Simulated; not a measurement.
# Simulated STM of Zr2NO2 MXene, 2 layers, AB

Aim: Tersoff-Hamann images and vacuum spectra of Zr2NO2 MXene, 2 layers, AB.

Method: plane-wave DFT, r2SCAN-D4, built-in PAW, in the first sound run; inputs show where later runs differ.

**1. Starting point**

The cell holds 10 atoms: 4 O, 4 Zr and 2 N. Cell: a = 3.217 Å, b = 3.217 Å, c = 56.849 Å, α = 90.0°, β = 90.0°, γ = 120.0°. Vacuum lies along c.

**2. Relaxing the slab**

The starting cell is a guess, so the in-plane lattice and the atoms are relaxed first, with the slab cut off from its images along the normal.

The input, input.yaml:

```yaml
crystal:
  lattice:
    - [3.2175, 0.0, 0.0]
    - [-1.60875, 2.7864367367, 0.0]
    - [0.0, 0.0, 56.8492052849]
  atoms:
    - { symbol: O, position: [0.3333333333, 0.6666666667, 0.3861091794] }
    - { symbol: Zr, position: [0.6666666667, 0.3333333333, 0.4079698463], spin: 1.0 }
    - { symbol: "N", position: [0.0, 0.0, 0.430301553] }
    - { symbol: Zr, position: [0.3333333333, 0.6666666667, 0.4526332597], spin: 1.0 }
    - { symbol: O, position: [0.6666666667, 0.3333333333, 0.4744939266] }
    - { symbol: O, position: [0.6666666667, 0.3333333333, 0.5255060734] }
    - { symbol: Zr, position: [0.0, 0.0, 0.5473667403], spin: 1.0 }
    - { symbol: "N", position: [0.3333333333, 0.6666666667, 0.569698447] }
    - { symbol: Zr, position: [0.6666666667, 0.3333333333, 0.5920301537], spin: 1.0 }
    - { symbol: O, position: [0.0, 0.0, 0.6138908206] }
  periodic: [true, true, false]
magnetization:
  spin_polarized: true
kpoints:
  mp_grid: { grid: [10, 10, 1] }
hamiltonian:
  xc: r2scan
  dispersion: d4
scf:
  occupations: { method: fermi_dirac, width: 0.05 }
  convergence: { dr2_threshold: 1.0e-09 }
relax:
  f_tol: 0.015
  max_steps: 90
  cell: {}
output:
  write_potential: true
  write_density: true
  volumetric_format: npy
```

Command:

```console
dft run input.yaml --threads 4 --pin off --max-ram 12288MiB --backend cpu --events-out ev --progress --plain --runs-dir out
```

Numbers of over 12 decimals in the logs are rounded to 6 here.

The log of the run:

```text
Warning: relax.cell: scf.convergence.dr2_threshold = 1e-9 eV is looser than the 1.89873649771e-10 eV advised for a relaxation that steers and ends on the stress (1e-10 eV for each atom of the cell: 10, times the square of relax.cell.stress_2d_tol = 0.05 N/m over 22.9 Å (the atoms' height at the walk's start and 5 Å past either face), 2.179e-2 GPa, over a crystal's default 0.05). What an SCF threshold leaves in a stress goes as its square root, and in the free energy as the threshold itself, and one threshold admits the most on a small cell: [figures from the program's tests cut] Set scf.convergence.dr2_threshold to 1.89873649771e-10 eV or tighter. [rest of the remark cut]
Engine: dft, aarch64-unknown-linux-gnu
Pseudopotentials: kind: paw
Pseudopotential: O, paw, valence charge 6, recommended cutoff 500 eV (meta_gga), O.paw
Pseudopotential: Zr, paw, valence charge 12, recommended cutoff 500 eV (meta_gga), Zr.paw
Pseudopotential: N, paw, valence charge 5, recommended cutoff 500 eV (meta_gga), N.paw
Functional definition: r2SCAN
  parameter k0 = 0.174
  parameter k1 = 0.065
  parameter a1 = 4.9479
  exchange = r2scan_x(k0 = k0, k1 = k1, a1 = a1)
  correlation = r2scan_c
Crystal: 10 atoms, lattice volume = 509.674 Å³
Basis set: ecut = 500 eV, 12873 PW (Γ), exchange–correlation on 96×96×1728 points (64 copies of the dense FFT grid, shifted against one another)
Bands: 53, of which v1, the nominal top of the filled ones, is band 41 counted from 1 (40 counted from 0)
Symmetry: 12 space group operations
Space group: P-3m1 (ITA 164), of the structure as read, at distance tolerance 8.0e-5 Å
Magnetic group: BNS 164.85 (UNI 1315), of the structure as read, at distance tolerance 8.0e-5 Å
k-points: 14 of 100
Non-local potential: O, projectors of the file, l = 0: 2, l = 1: 2, l = 2: 1
Non-local potential: Zr, projectors of the file, l = 0: 3, l = 1: 2, l = 2: 2, l = 3: 2
Non-local potential: N, projectors of the file, l = 0: 2, l = 1: 2, l = 2: 1
PAW form: soft (Blöchl's): semilocal exchange-correlation on the pseudo side does not see the compensation charge
PAW frozen core: O, regenerated for the run's functional (the file was generated under x = pbe(κ = 0.804, μ = 0.219515), c = pbe(β = 0.066725))
PAW frozen core: Zr, regenerated for the run's functional (the file was generated under x = pbe(κ = 0.804, μ = 0.219515), c = pbe(β = 0.066725))
PAW frozen core: N, regenerated for the run's functional (the file was generated under x = pbe(κ = 0.804, μ = 0.219515), c = pbe(β = 0.066725))
PAW one-centre angular grid: O, 302 points (default); XC on 160 Gauss nodes
PAW one-centre angular grid: Zr, 590 points (default); XC on 160 Gauss nodes
PAW one-centre angular grid: N, 302 points (default); XC on 160 Gauss nodes
Initial density: superposition of atomic densities (neutral atoms: chi_scale 0, normalization atom)
Starting moments: Σ|m| = 4 μB on 4 of 10 sites
Initial wavefunctions: pseudopotential atomic-orbital guess
Functional: x = r2scan, c = r2scan; τ floored in thin density (d = 2e-4 eV/Å³)
SCF iter   1: F=—  HF=-19847.646617 eV  |F-HF|=—  |Δ(HF+E_count)|=         —  Δρ=4.25e-2 (↑4.25e-2 ↓4.04e-2)  dr2=4.37e1  dr2_τ=8.93e-1  dr2_m=3.59e-1  M=1.058 μB ∫|m|=1.390 μB  β_m=0.41  ethr=3.10e-3  ⟨swp⟩=11.8  Hψ=9965  notcnv=0  defer=12
Mixer restart at iter 1: flushing history
preconditioner: auto → Resta (q_TF=auto, 2.012 Å⁻¹)  ε∞=1.9  [insulator: Δε(μ)=0.202 eV  Ē_g=12.335 eV  σ=0.050 eV  W_gap=0.58  n_scr=36 (ndim 8)  ℏωp=11.6 eV  f_vac=0.717  D(μ)=1.58/eV (n_scr^D=12)  ε∞_Penn≈1.9  vacuum switching on, ρ_ref=1.1e-2 e/Å³]
spin=Collinear: Resta preconditioning applied to the charge; magnetization (m = ρ↑ − ρ↓) channel mixes plain (no charge-response kernel on spin).
SCF iter   2: F=—  HF=-19838.896879 eV  |F-HF|=—  |Δ(HF+E_count)|=    8.75e0  Δρ=1.45e-2 (↑1.45e-2 ↓1.29e-2)  dr2=3.38e0  dr2_τ=2.94e-1  dr2_m=1.53e-1  M=0.736 μB ∫|m|=1.207 μB  β_m=0.41  ethr=3.10e-3  ⟨swp⟩=5.8  Hψ=4925  notcnv=0  defer=122  κ⁻¹=1.0e0(r=1)
preconditioner: auto → LDOS  [metal: Δε(μ)=0.061 eV  Ē_g=10.853 eV  σ=0.050 eV  W_gap=0.29  n_scr=36 (ndim 8)  ℏωp=11.6 eV  f_vac=0.719  D(μ)=2.73/eV (n_scr^D=16)]
spin=Collinear: LDOS preconditioning applied to the charge; magnetization (m = ρ↑ − ρ↓) channel mixes plain (no charge-response kernel on spin).
SCF iter   3: F=—  HF=-19839.152407 eV  |F-HF|=—  |Δ(HF+E_count)|=   2.56e-1  Δρ=9.81e-3 (↑9.81e-3 ↓8.80e-3)  dr2=1.20e0  dr2_τ=1.59e-2  dr2_m=6.19e-2  M=0.538 μB ∫|m|=1.003 μB  β_m=0.45  ethr=3.10e-3  ⟨swp⟩=3.4  Hψ=2700  notcnv=0  defer=116  κ⁻¹=2.3e-2(r=2)
SCF iter   4: F=—  HF=-19839.349156 eV  |F-HF|=—  |Δ(HF+E_count)|=   1.97e-1  Δρ=4.22e-3 (↑4.22e-3 ↓4.21e-3)  dr2=1.59e-1  dr2_τ=3.95e-3  dr2_m=8.15e-3  M=0.380 μB ∫|m|=0.686 μB  β_m=1.00  ethr=1.46e-3  ⟨swp⟩=3.5  Hψ=3293  notcnv=0  defer=116  κ⁻¹=4.5e-3(r=3)
SCF iter   5: F=—  HF=-19839.504050 eV  |F-HF|=—  |Δ(HF+E_count)|=         —  Δρ=2.01e-3 (↑1.99e-3 ↓2.01e-3)  dr2=2.97e-2  dr2_τ=1.04e-3  dr2_m=4.48e-3  M=0.102 μB ∫|m|=0.225 μB  β_m=0.47  ethr=1.94e-4  ⟨swp⟩=3.8  Hψ=3421  notcnv=0  defer=110  κ⁻¹=4.5e-3(r=3)
SCF iter   6: F=—  HF=-19839.504859 eV  |F-HF|=—  |Δ(HF+E_count)|=   8.09e-4  Δρ=1.22e-3 (↑1.20e-3 ↓1.22e-3)  dr2=1.07e-2  dr2_τ=2.54e-4  dr2_m=1.71e-3  M=0.064 μB ∫|m|=0.163 μB  β_m=0.30  ethr=3.62e-5  ⟨swp⟩=2.4  Hψ=2475  notcnv=0  defer=110  κ⁻¹=1.6e-4(r=4)
SCF iter   7: F=—  HF=-19839.507109 eV  |F-HF|=—  |Δ(HF+E_count)|=   2.25e-3  Δρ=4.23e-4 (↑4.23e-4 ↓3.76e-4)  dr2=7.29e-4  dr2_τ=3.50e-5  dr2_m=3.84e-4  M=0.013 μB ∫|m|=0.051 μB  β_m=0.30  ethr=1.30e-5  ⟨swp⟩=3.1  Hψ=3252  notcnv=0  defer=110  κ⁻¹=8.1e-6(r=5)
SCF iter   8: F=—  HF=-19839.507583 eV  |F-HF|=—  |Δ(HF+E_count)|=   4.75e-4  Δρ=2.98e-4 (↑2.98e-4 ↓2.71e-4)  dr2=2.40e-4  dr2_τ=1.47e-5  dr2_m=2.13e-4  M=0.011 μB ∫|m|=0.040 μB  β_m=0.30  ethr=8.89e-7  ⟨swp⟩=3.6  Hψ=3135  notcnv=0  defer=110  κ⁻¹=4.5e-6(r=6)
SCF iter   9: F=—  HF=-19839.508335 eV  |F-HF|=—  |Δ(HF+E_count)|=   7.51e-4  Δρ=1.08e-4 (↑9.31e-5 ↓1.08e-4)  dr2=1.93e-5  dr2_τ=1.28e-6  dr2_m=3.79e-5  M=0.009 μB ∫|m|=0.022 μB  β_m=1.00  ethr=2.92e-7  ⟨swp⟩=3.0  Hψ=3247  notcnv=0  defer=110  κ⁻¹=3.2e-7(r=7)
SCF iter  10: F=—  HF=-19839.508431 eV  |F-HF|=—  |Δ(HF+E_count)|=   9.65e-5  Δρ=4.03e-5 (↑4.03e-5 ↓3.55e-5)  dr2=3.87e-6  dr2_τ=5.21e-7  dr2_m=4.99e-6  M=0.006 μB ∫|m|=0.011 μB  β_m=0.57  ethr=2.35e-8  ⟨swp⟩=4.2  Hψ=3909  notcnv=0  defer=110  κ⁻¹=1.9e-7(r=8)
[...]
spin=Collinear: LDOS preconditioning applied to the charge; magnetization (m = ρ↑ − ρ↓) channel mixes plain (no charge-response kernel on spin).
SCF iter   2: F=—  HF=-19841.860956 eV  |F-HF|=—  |Δ(HF+E_count)|=   7.23e-4  Δρ=2.19e-5 (↑2.19e-5 ↓2.19e-5)  dr2=5.66e-7  dr2_τ=6.23e-6  dr2_m=2.68e-11  M=-0.000 μB ∫|m|=0.000 μB  β_m=0.31  ethr=1.50e-9  ⟨swp⟩=4.9  Hψ=4524  notcnv=0  κ⁻¹=1.0e0(r=1)
SCF iter   3: F=—  HF=-19841.861050 eV  |F-HF|=—  |Δ(HF+E_count)|=   9.34e-5  Δρ=1.81e-5 (↑1.81e-5 ↓1.81e-5)  dr2=3.50e-7  dr2_τ=3.28e-6  dr2_m=1.94e-11  M=-0.000 μB ∫|m|=0.000 μB  β_m=0.41  ethr=6.90e-10  ⟨swp⟩=3.3  Hψ=2790  notcnv=0  κ⁻¹=3.2e-2(r=2)
SCF iter   4: F=—  HF=-19841.861403 eV  |F-HF|=—  |Δ(HF+E_count)|=   3.54e-4  Δρ=4.49e-6 (↑4.49e-6 ↓4.49e-6)  dr2=4.76e-8  dr2_τ=3.62e-8  dr2_m=2.29e-12  M=-0.000 μB ∫|m|=0.000 μB  β_m=0.96  ethr=4.26e-10  ⟨swp⟩=4.6  Hψ=4018  notcnv=0  κ⁻¹=6.4e-3(r=3)
SCF iter   5: F=—  HF=-19841.861437 eV  |F-HF|=—  |Δ(HF+E_count)|=   3.33e-5  Δρ=2.04e-6 (↑2.04e-6 ↓2.04e-6)  dr2=2.48e-8  dr2_τ=6.16e-9  dr2_m=1.73e-13  M=-0.000 μB ∫|m|=0.000 μB  β_m=0.30  ethr=5.80e-11  ⟨swp⟩=4.4  Hψ=3856  notcnv=0  κ⁻¹=1.4e-3(r=4)
SCF iter   6: F=—  HF=-19841.861448 eV  |F-HF|=—  |Δ(HF+E_count)|=   1.14e-5  Δρ=3.13e-7 (↑3.13e-7 ↓3.13e-7)  dr2=3.43e-9  dr2_τ=4.98e-11  dr2_m=5.01e-13  M=0.000 μB ∫|m|=0.000 μB  β_m=0.30  ethr=3.03e-11  ⟨swp⟩=4.6  Hψ=3834  notcnv=0  κ⁻¹=3.0e-4(r=5)
SCF iter   7: F=-19841.861448 eV  HF=-19841.861448 eV  |F-HF|=5.67e-8  |Δ(HF+E_count)|=   3.66e-8  Δρ=1.79e-7 (↑1.79e-7 ↓1.79e-7)  dr2=6.60e-10  dr2_τ=1.83e-11  dr2_m=3.23e-13  M=0.000 μB ∫|m|=0.000 μB  ethr=1.22e-12  ⟨swp⟩=17.5  Hψ=13246  notcnv=0
the starting moments were not kept: the SCF closed with an absolute magnetisation of 6.2e-7 μB, where they sum to 4 μB in size (4 sites). That is at most 0.1 of that sum. Measured as dr2_m measures the in/out step, that magnetisation stands 2.1e-14 eV from none, at or under the dr2_threshold of 1.0e-9 eV: it is no larger than a step whose dr2_m would equal this threshold.
SCF 8 converged in 7 iterations: F = -19841.861448 eV  dr2 = 6.60e-10
relax step   8: F+E_penalty+E_count = -19841.86144806 eV  Δ(F+E_penalty+E_count) = -1.586e-3 eV  max|allowed force component| = 3.977e-3 eV/Å  Δτ_max = 0.0000 Å  P = -0.017 N/m  Ω = 519.211 Å³  fix = [c, alpha, beta]  reactions: c -0.000 N/m  stress off target by 1.70e-2 N/m on what of the cell is left free  SCF on the basis re-selected at this cell (its energy is not comparable with the rows above)  (7 SCF iters)
basis re-selected at this cell: Δ(F+E_penalty+E_count) = -1.586e-3 eV, ΔP = -0.000 N/m vs the last step (what re-selecting the basis moved, of the pressure what is left beyond the Pulay correction that the steps carried, after the strain that the cell walked since its last selection, with what the two solves' SCF thresholds leave and, on support functions, any second-order correction that the steps lacked; it is no m [...]
WARN: The output density's exchange-correlation potential varies sharply where the density is thin. Do not read a vacuum level from v_tot or v_xc, or from such a field of the output density. On a cell that repeats whose density bears no net charge and no dipole along the vacuum's axis use v_es (v_loc + v_h of the components); under efield.dipole_correction with no amplitude use v_es + v_field, which holds any externa [...]
SCF converged after 7 iterations
Stability not checked: this state was not tested for a lower state beside it, because the mixer in use, unlike msr1, does not test its closes by its own steps (another_mixer; see scf.mixing.algorithm and scf.lower_state_search)
Magnetization: 0.0000 μB (41.0000 up, 41.0000 down)
Absolute magnetization: 0.0000 μB (∫|ρ↑−ρ↓|, with the PAW one-centre terms)
Spin contamination: 0.0000 ħ² per cell (⟨S²⟩ above its minimum at these occupations)
Per-site moments (μB) at R_I (Å): [(5.259676014215456e-9, 0.869253), (-3.026162394990204e-8, 0.869253), (-3.515308171288606e-10, 0.953395), (3.387713538206742e-8, 0.869031), (-4.057958874221288e-9, 0.869031), (-4.057958870745377e-9, 0.869031), (3.3877135380492804e-8, 0.869031), (-3.515307827546477e-10, 0.953395), (-3.026162398369799e-8, 0.869253), (5.259675987219945e-9, 0.869253)]
Free energy (F): -19841.861448 eV
Harris-Foulkes:  -19841.861448 eV  (|F-HF|=5.67e-8)
Internal energy: -19841.833564 eV  (E = F + TS)
E sigma→0 (E₀):  -19841.847506 eV
Entropy (-TS):   -0.027884 eV (-2.788 meV/atom)
Fermi energy:    -4.627517 eV
--- Per-component energies (eV) ---
  E_band       = -1926.579560
  E_kinetic    = 2309.852673
  E_local      = -626150.815607  (includes V_loc(G=0)·N_el)
  E_nonlocal   = 584.609293
  E_hartree    = 311597.040741
  E_xc         = -1044.295697
  E_vxc        = -1448.398928  (∫ρ·V_xc dr)
  E_paw        = -12776.559557  (= ΣΔE_a)
  E_vpaw       = -503.424921  (= ΣTr[D̂ρ^β])
  E_aug_tail   = 0.004158  (compensation charges beyond the density's cutoff)
  E_vtau       = 87.497988  (kinetic-family band-sum trace: ∫τ·v_τ [+ j·A + Jᵃ·Aᵃ] dr)
  E_ewald      = 305639.827662
  E_disp       = -0.651370  (pairwise vdW)
  E_core_change = -0.845859  (= ΣΔE_core)
  E_smearing   = -0.027884  (= −TS)
  E_closure    = -0.000000  (closes the sum)
  Σ components = -19841.861448   (vs F -19841.861448, Δ=0.00e0)
--- Forces (eV/Å), atoms counted from 1 ---
  atom   1  O     -0.00000000    -0.00000000    -0.00330704
  atom   2  Zr     0.00000000    -0.00000000     0.00352656
  atom   3  N      0.00000000     0.00000000     0.00212542
  atom   4  Zr    -0.00000000     0.00000000    -0.00263865
  atom   5  O      0.00000000     0.00000000    -0.00397736
  atom   6  O      0.00000000    -0.00000000     0.00397736
  atom   7  Zr     0.00000000    -0.00000000     0.00263865
  atom   8  N     -0.00000000    -0.00000000    -0.00212542
  atom   9  Zr    -0.00000000     0.00000000    -0.00352656
  atom  10  O      0.00000000     0.00000000     0.00330704
  max |Σ_I F_I| component: 2.08e-17 eV/Å
--- 2D stress c σ (N/m, compression-positive) ---
       -0.016964       0.000000       0.000000
        0.000000      -0.016964      -0.000000
        0.000000      -0.000000      -0.000000
  P = ½ c Tr σ = -0.0170 N/m
--- Band table (eV; the first three rows and the last of 28) ---
  k-point 0 ↑: bands = [... 37 lower, -8.0872, -8.0779, -8.0779, -4.1091, -4.1091, -4.1080, -4.1080, -3.7880, ... 8 higher]
  k-point 1 ↑: bands = [... 37 lower, -8.2926, -8.2835, -8.2655, -4.2507, -4.2394, -3.7981, -3.7977, -3.7282, ... 8 higher]
  k-point 2 ↑: bands = [... 37 lower, -8.6523, -8.3355, -8.2487, -4.7090, -4.6822, -3.2791, -3.2608, -3.1776, ... 8 higher]
  k-point 13 ↓: bands = [... 37 lower, -9.1925, -9.1335, -8.9966, -3.8294, -3.8290, -3.2398, -3.2105, -2.7253, ... 8 higher]
  the weakly bound empty levels are not read free of the cell's end (no_gap_told)
--- Relaxed structure (7 steps of the walk, 7 accepted, 1 SCFs on fresh bases) ---
  F+E_penalty+E_count = -19841.86144806 eV   max|allowed force component| = 3.977e-3 eV/Å   (the final SCF, on the basis selected at the relaxed cell)
  cell:  # Å, volume = 519.2112 Å³
    - [3.247465, 0, 0]
    - [-1.623733, 2.812387, 0]
    - [0, 0, 56.8492052849]
  atoms:
    - { symbol: O, position: [0.333333, 0.666667, 0.390748] }
    - { symbol: Zr, position: [0.666667, 0.333333, 0.407669] }
    - { symbol: N, position: [4.429557040284375e-18, 1.1102230246493907e-17, 0.431442] }
    - { symbol: Zr, position: [0.333333, 0.666667, 0.455218] }
    - { symbol: O, position: [0.666667, 0.333333, 0.472118] }
    - { symbol: O, position: [0.666667, 0.333333, 0.527882] }
    - { symbol: Zr, position: [9.301063765490422e-18, 1.1102230246493897e-17, 0.544782] }
    - { symbol: N, position: [0.333333, 0.666667, 0.568558] }
    - { symbol: Zr, position: [0.666667, 0.333333, 0.592331] }
    - { symbol: O, position: [1.1987624185758498e-17, 1.1102230246493899e-17, 0.609252] }
```

It took 7.2 min on 4 threads of Arm Neoverse V1, shared host; peak memory 2.6 GiB; 28 min of CPU time.

Step by step:

```tsv
step	energy less that of the first step (eV)	largest force component (eV/Å)	volume (Å³)
1	0.0000	5.3751	509.67
2	-1.7382	3.0218	518.48
3	-2.1481	0.4721	538.89
4	-2.3329	0.2870	514.20
5	-2.3494	0.0341	519.40
6	-2.3511	0.0102	519.36
7	-2.3514	0.0039	519.21
8*	-2.3530	0.0040	519.21
```

Relaxation steps marked * repeat the geometry before them on a plane-wave basis chosen anew for their cell, so energy and pressure can jump there.

The run keeps the 12 symmetry operations that it works with, so distortions that break them were not tested.

```tsv
cell as run	before	after	change
a (Å)	3.217	3.247	+0.9 %
b (Å)	3.217	3.247	+0.9 %
```

The atoms that moved most (Å, along periodic axes as changes of fractional coordinates times the final cell, across vacuum about the mean position):

```tsv
atom	dx	dy	dz	length
O1	0.000	0.000	0.264	0.264
O10	0.000	0.000	-0.264	0.264
Zr4	0.000	0.000	0.147	0.147
Zr7	0.000	0.000	-0.147	0.147
O5	0.000	0.000	-0.135	0.135
O6	0.000	0.000	0.135	0.135
N8	0.000	0.000	-0.065	0.065
N3	0.000	0.000	0.065	0.065
```

This step gave:

```
energy at zero smearing : -19841.8475 eV
```

The lattice constant a goes from 3.217 to 3.247 Å.

(Continued in part 2 of 3.)

[Logs are printed without paths, hosts, clocks, repeated set-up lines and the standing remarks that a program may print on its own settings, such as how far it seeks lower states.]

[Hosts, paths, dates, database ids (printed as entryN), source tags and the programs' standing remarks are cut or masked in the printed files.]
